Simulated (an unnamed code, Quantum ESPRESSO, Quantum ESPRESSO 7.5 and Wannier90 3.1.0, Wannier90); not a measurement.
# Ballistic channels from Wannier functions: straight chain of alternating Au and Cu, spacing 2.39 Å

How many channels does the wire offer, and does a small Wannier basis get them right? The wire: straight chain of alternating Au and Cu, spacing 2.39 Å.

Program: Quantum ESPRESSO 7.5 and Wannier90 3.1.0. Level of theory: plane-wave DFT, PBE, GBRV ultrasoft pseudopotentials (cross-check by the unnamed code with PAW datasets). Results are calculated unless marked as measured.

Most raw output is cut from this account.

## (1) The starting structure

The cell holds 2 atoms: 1 Au and 1 Cu. Its edges and angles: a = 8.000 Å, b = 8.000 Å, c = 4.785 Å, α = 90.0°, β = 90.0°, γ = 90.0°. Vacuum lies along a and b. The structure's axis is c.

## (2) Ground state

The input, scf.in:

```
&control
  prefix = 'scf'
  outdir = './out'
  pseudo_dir = './pseudo'
  calculation = 'scf'
  tprnfor = .true.
/
&system
  ibrav = 0
  nat = 2
  ntyp = 2
  ecutwfc = 34
  ecutrho = 170
  occupations = 'smearing'
  smearing = 'mv'
  degauss = 0.005
/
&electrons
  conv_thr = 1e-07
  mixing_beta = 0.4
  electron_maxstep = 120
  mixing_mode = 'local-TF'
/
ATOMIC_SPECIES
  Au  196.9666  au_pbe_v1.uspp.F.UPF
  Cu  63.5460  cu_pbe_v1.2.uspp.F.UPF
CELL_PARAMETERS angstrom
  8.00000000000000 0.00000000000000 0.00000000000000
  0.00000000000000 8.00000000000000 0.00000000000000
  0.00000000000000 0.00000000000000 4.78480000000000
ATOMIC_POSITIONS crystal
  Au  0.000000000000 0.000000000000 0.000000000000
  Cu  0.000000000000 0.000000000000 0.500000000000
K_POINTS automatic
  1 1 16 0 0 0
```

Started as:

```bash
$ OMP_NUM_THREADS=1 mpirun -n 2 pw.x -nk 1 -in scf.in > scf.out
```

This step gave:

| Item | Value |
| --- | --- |
| free energy | -7054.8743 eV |
| Fermi energy | -3.755 eV |

The run needed 16 iterations to bring the estimated error under 1e-07 Ry.

## (3) Full uniform mesh without symmetry

Wannier90 needs the states on a whole uniform mesh, listed point by point, without symmetry.

nscf.in, as its differences from the input of step 2:

```diff
@@ -1,7 +1,6 @@
 &control
-  prefix = 'scf'
+  prefix = 'nscf'
   outdir = './out'
   pseudo_dir = './pseudo'
-  calculation = 'scf'
-  tprnfor = .true.
+  calculation = 'nscf'
 /
@@ -16,5 +15,8 @@
   degauss = 0.005
+  nosym = .true.
+  noinv = .true.
+  nbnd = 33
 /
 &electrons
-  conv_thr = 1e-07
+  conv_thr = 1e-09
   mixing_beta = 0.4
@@ -22,2 +24,3 @@
   mixing_mode = 'local-TF'
+  diago_full_acc = .true.
 /
@@ -33,3 +36,11 @@
   Cu  0.000000000000 0.000000000000 0.500000000000
-K_POINTS automatic
-  1 1 16 0 0 0
+K_POINTS crystal
+8
+  0.0000000000 0.0000000000 0.0000000000 0.125
+  0.0000000000 0.0000000000 0.1250000000 0.125
+  0.0000000000 0.0000000000 0.2500000000 0.125
+  0.0000000000 0.0000000000 0.3750000000 0.125
+  0.0000000000 0.0000000000 0.5000000000 0.125
+  0.0000000000 0.0000000000 0.6250000000 0.125
+  0.0000000000 0.0000000000 0.7500000000 0.125
+  0.0000000000 0.0000000000 0.8750000000 0.125
```

Started as:

```bash
$ cp -r out/scf.save out/nscf.save
$ cp out/scf.xml out/nscf.xml
$ OMP_NUM_THREADS=1 mpirun -n 2 pw.x -nk 1 -in nscf.in > nscf.out
```

This step gave:

* Fermi energy: -3.758 eV

## (4) Neighbour list from wannier90 -pp

The .win file sets projections and windows: states in the frozen window are kept exactly, the outer window gives room to disentangle.

The input, wan.win:

```
num_wann = 12
num_bands = 33
num_iter = 200
num_print_cycles = 20
conv_tol = 1e-8
conv_window = 5
guiding_centres = true
dis_num_iter = 1500
dis_conv_tol = 1e-8
dis_win_min = -14.7553
dis_win_max = 5.2447
dis_froz_max = -2.2553
search_shells = 120
fermi_energy = -3.7553

transport = true
transport_mode = bulk
one_dim_axis = z
dist_cutoff = 19.04
dist_cutoff_mode = one_dim
tran_win_min = -4.0
tran_win_max = 2.0
tran_energy_step = 0.02

bands_plot = true
bands_num_points = 96
begin kpoint_path
G 0.0 0.0 0.0 Z 0.0 0.0 0.5
end kpoint_path

begin projections
Au:s;d
Cu:s;d
end projections

begin unit_cell_cart
ang
  8.0000000000 0.0000000000 0.0000000000
  0.0000000000 8.0000000000 0.0000000000
  0.0000000000 0.0000000000 4.7848000000
end unit_cell_cart

begin atoms_frac
  Au 0.0000000000 0.0000000000 0.0000000000
  Cu 0.0000000000 0.0000000000 0.5000000000
end atoms_frac

mp_grid = 1 1 8
begin kpoints
  0.0 0.0 0.0000000000
  0.0 0.0 0.1250000000
  0.0 0.0 0.2500000000
  0.0 0.0 0.3750000000
  0.0 0.0 0.5000000000
  0.0 0.0 0.6250000000
  0.0 0.0 0.7500000000
  0.0 0.0 0.8750000000
end kpoints
```

Started as:

```bash
$ OMP_NUM_THREADS=1 wannier90.x -pp wan > wan.pp.log
```

## (5) Overlaps and projections

pw2wannier90.x computes the overlaps between neighbouring k-points and the projections.

The input, wan.p2w.in:

```
&inputpp
  prefix = 'nscf'
  outdir = './out'
  seedname = 'wan'
  write_mmn = .true.
  write_amn = .true.
  write_unk = .false.
/
```

Started as:

```bash
$ OMP_NUM_THREADS=1 mpirun -n 2 pw2wannier90.x -in wan.p2w.in > wan.p2w.out
```

## (6) Localisation, bands and conductance

After disentangling and localising, transport_mode = bulk builds principal layers from hoppings within dist_cutoff and counts open channels.

wan.win is that of step 4.

Started as:

```bash
$ OMP_NUM_THREADS=1 wannier90.x wan > wan.run.log
```

Numbers from this step:

* lead channels at the Fermi level, one spin: 0.9996
* total spread: 12.90 Å²
* gauge-invariant spread: 12.37 Å²
* largest misfit to plane-wave levels between mesh points, inside the frozen window: 0.07625 eV

Per spin. Quantum conductance of the perfect wire, open channels against energy, zero at the Fermi level:

```
energy (eV)  quantum conductance of the perfect wire, open channels
     -4.000                                                       1
     -3.800                                                       1
     -3.600                                                       1
     -3.400                                                       1
     -3.200                                                       1
     -3.000                                                       1
     -2.800                                                   1.000
     -2.600                                                    2.00
     -2.400                                                    2.00
     -2.200                                                    2.00
     -2.000                                                  8.3e-8
     -1.800                                                  7.0e-9
     -1.600                                                  1.8e-8
     -1.400                                                  3.5e-7
     -1.200                                                       2
     -1.020                                                       2
     -0.800                                                    2.00
     -0.600                                                    5.99
     -0.400                                                       3
     -0.200                                                    3.00
      0.000                                                   1.000
      0.200                                                       1
      0.400                                                       1
      0.600                                                       1
      0.800                                                       1
      1.000                                                       1
      1.200                                                       1
      1.400                                                       1
      1.600                                                       1
      1.800                                                       1
      2.000                                                       1
```

Wannier functions:

```
no.  x (Å)  y (Å)     z (Å)  spread (Å²)
  1      0      0  -7.00e-5        2.676
  2      0      0  -3.60e-5        1.327
  3      0      0         0       0.9416
  4      0      0         0       0.9416
  5      0      0         0       0.7814
  6      0      0         0       0.7919
  7      0      0     2.392        3.105
  8      0      0     2.392       0.5779
  9      0      0     2.392       0.4919
 10      0      0     2.392       0.4919
 11      0      0     2.392       0.3831
 12      0      0     2.392        0.387
```

The electronic bands at the labelled points (eV, zero at the Fermi level; # counts the bands kept):

```
  point     #5     #6     #7     #8     #9    #10    #11    #12
      Γ  -1.50  -1.31  -0.57  -0.57  -0.12  -0.02  -0.02   6.98
halfway  -1.46  -1.11  -0.61  -0.61  -0.47  -0.47  -0.43   1.86
      Z  -1.42  -1.27  -0.98  -0.98  -0.65  -0.65  -0.60  -0.02
```

Bands and channels are those of the Wannier model: bands that were not projected, and all outside the frozen window, are missing or only approximate.

## (7) Neighbour list from wannier90 -pp, with num_iter = 0

A sensitivity test on the input.

wan_w.win, as its differences from the input of step 6:

```diff
@@ -2,3 +2,3 @@
 num_bands = 33
-num_iter = 200
+num_iter = 0
 num_print_cycles = 20
```

Started as:

```bash
$ OMP_NUM_THREADS=1 wannier90.x -pp wan_w > wan_w.pp.log
```

## (8) Overlaps and projections

The follow-up step for that run.

The input, wan_w.p2w.in:

```
&inputpp
  prefix = 'nscf'
  outdir = './out'
  seedname = 'wan_w'
  write_mmn = .true.
  write_amn = .true.
  write_unk = .false.
/
```

Started as:

```bash
$ OMP_NUM_THREADS=1 mpirun -n 2 pw2wannier90.x -in wan_w.p2w.in > wan_w.p2w.out
```

## (9) Wannier functions and transport, with num_iter = 0

wan_w.win, as its differences from the input of step 6:

```diff
@@ -2,3 +2,3 @@
 num_bands = 33
-num_iter = 200
+num_iter = 0
 num_print_cycles = 20
```

Started as:

```bash
$ OMP_NUM_THREADS=1 wannier90.x wan_w > wan_w.run.log
```

The total spread is 13.0 against 12.9 Å². Between −2 and 1.5 eV the channel count differs from the first run's at 0 % of the energies, and at the Fermi level it is 1 against 1.

## (10) Neighbour list from wannier90 -pp, with dis_froz_max − E_F = 9.0

One more run, with a changed input.

wan_bad.win, as its differences from the input of step 6:

```diff
@@ -11,3 +11,3 @@
 dis_win_max = 5.2447
-dis_froz_max = -2.2553
+dis_froz_max = 5.2447
 search_shells = 120
```

Started as:

```bash
$ OMP_NUM_THREADS=1 wannier90.x -pp wan_bad > wan_bad.pp.log
```

## (11) Overlaps and projections

The input, wan_bad.p2w.in:

```
&inputpp
  prefix = 'nscf'
  outdir = './out'
  seedname = 'wan_bad'
  write_mmn = .true.
  write_amn = .true.
  write_unk = .false.
/
```

Started as:

```bash
$ OMP_NUM_THREADS=1 mpirun -n 2 pw2wannier90.x -in wan_bad.p2w.in > wan_bad.p2w.out
```

## (12) Localisation, bands and conductance, with dis_froz_max − E_F = 9.0

wan_bad.win, as its differences from the input of step 6:

```diff
@@ -11,3 +11,3 @@
 dis_win_max = 5.2447
-dis_froz_max = -2.2553
+dis_froz_max = 5.2447
 search_shells = 120
```

Started as:

```bash
$ OMP_NUM_THREADS=1 wannier90.x wan_bad > wan_bad.run.log
```

The program refused the input before any cycle.

The fault put into the input: a frozen window with more states than Wannier functions (dis_froz_max − E_F = 9.0).

The frozen window can't hold more states than there are functions: narrow it or add projections.

## (13) Cross-check with the unnamed code

A second code with its own PAW datasets, on the same atoms.

Level of this step: plane-wave DFT, PBE, unnamed-code PAW (unnamed code).

The input, input.yaml:

```yaml
crystal:
  lattice:
    - [8.0, 0.0, 0.0]
    - [0.0, 8.0, 0.0]
    - [0.0, 0.0, 4.7848]
  atoms:
    - { symbol: Au, position: [0.0, 0.0, 0.0] }
    - { symbol: Cu, position: [0.0, 0.0, 0.5] }
kpoints:
  mp_grid: { grid: [1, 1, 16] }
hamiltonian:
  xc: pbe
scf:
  occupations: { method: fermi_dirac, width: 0.05 }
  convergence: { dr2_threshold: 1.0e-08 }
output:
  transmission:
    leads: [[0, 0]]
    e_range: [-4.0, 2.0]
    de: 0.05
    kmesh: [1, 1]
    reduced_basis: true
```

Started as:

```bash
$ dft run input.yaml --threads 2 --pin off --max-ram 4096MiB --backend cpu --events-out ev --progress --plain --runs-dir out
```

It took 26 s on 2 threads; peak memory 0.49 GiB.

Read from the output:

* free energy: -19771.3182 eV
* energy at zero smearing: -19771.3053 eV
* smearing term TS: 0.02576 eV
* Fermi energy: -3.441 eV
* symmetry operations: 16
* lead channels at the Fermi level, one spin: 1

Per spin. Table of open channels by energy, zero at the Fermi level:

```
energy (eV)  open channels
     -4.000              1
     -3.800              1
     -3.600              1
     -3.400              1
     -3.200              1
     -3.000              1
     -2.800              1
     -2.600              2
     -2.400              2
     -2.200              2
     -2.000              0
     -1.800              0
     -1.600              0
     -1.400              0
     -1.200              2
     -1.000              4
     -0.800              4
     -0.600              3
     -0.400              3
     -0.200              3
      0.000              1
      0.200              1
      0.400              1
      0.600              1
      0.800              1
      1.000              1
      1.200              1
      1.400              1
      1.600              1
      1.800              1
      2.000              1
```

## (14) A check by hand

1 channel × 77.48 µS = 77 µS, a two-terminal resistance of 12.906/1 = 12.91 kΩ whatever the wire's length, as long as nothing scatters.

## (15) What came out

```
open channels at the Fermi level, per spin : 1
total spread                               : 12.9 Å²
gauge-invariant spread                     : 12.4 Å²
largest band misfit in the frozen window   : 0.0763 eV
channels at the Fermi level by unnamed     : 1
```

The wire offers 1 channel per spin at the Fermi level. Between -4 and 1.5 eV the channel count from Wannier functions equals that from the unnamed code's layer matching at 91 % of the energies; outside the frozen window the Wannier bands are not held to the plane-wave ones. A band edge of the lead lies within 0.06 eV of the Fermi level, so the channel count there hangs on small shifts and on temperature. The interpolated bands miss plane-wave levels by up to 0.08 eV between mesh points, so steps of the conductance can sit that far off. The wire is perfect, so the conductance only counts bands: each channel, with its partner of the other spin, carries G₀ = 2e²/h. It was run without spin polarisation, which was not tested. Spin-orbit coupling is left out; depending on the atoms that carry the levels of interest, it can split and shift them by tenths of an eV to an eV or more.

[Logs are printed without paths, hosts, clocks, repeated set-up lines and the standing remarks that a program may print on its own settings, such as how far it seeks lower states.]

[Hosts, paths, dates, database ids (printed as entryN), source tags and the programs' standing remarks are cut or masked in the printed files.]

[Maps of the electrostatic potential energy from the unnamed code leave out the sawtooth potential of an applied field or a dipole correction, so their vacuum need not be flat; planar profiles and work functions include it.]
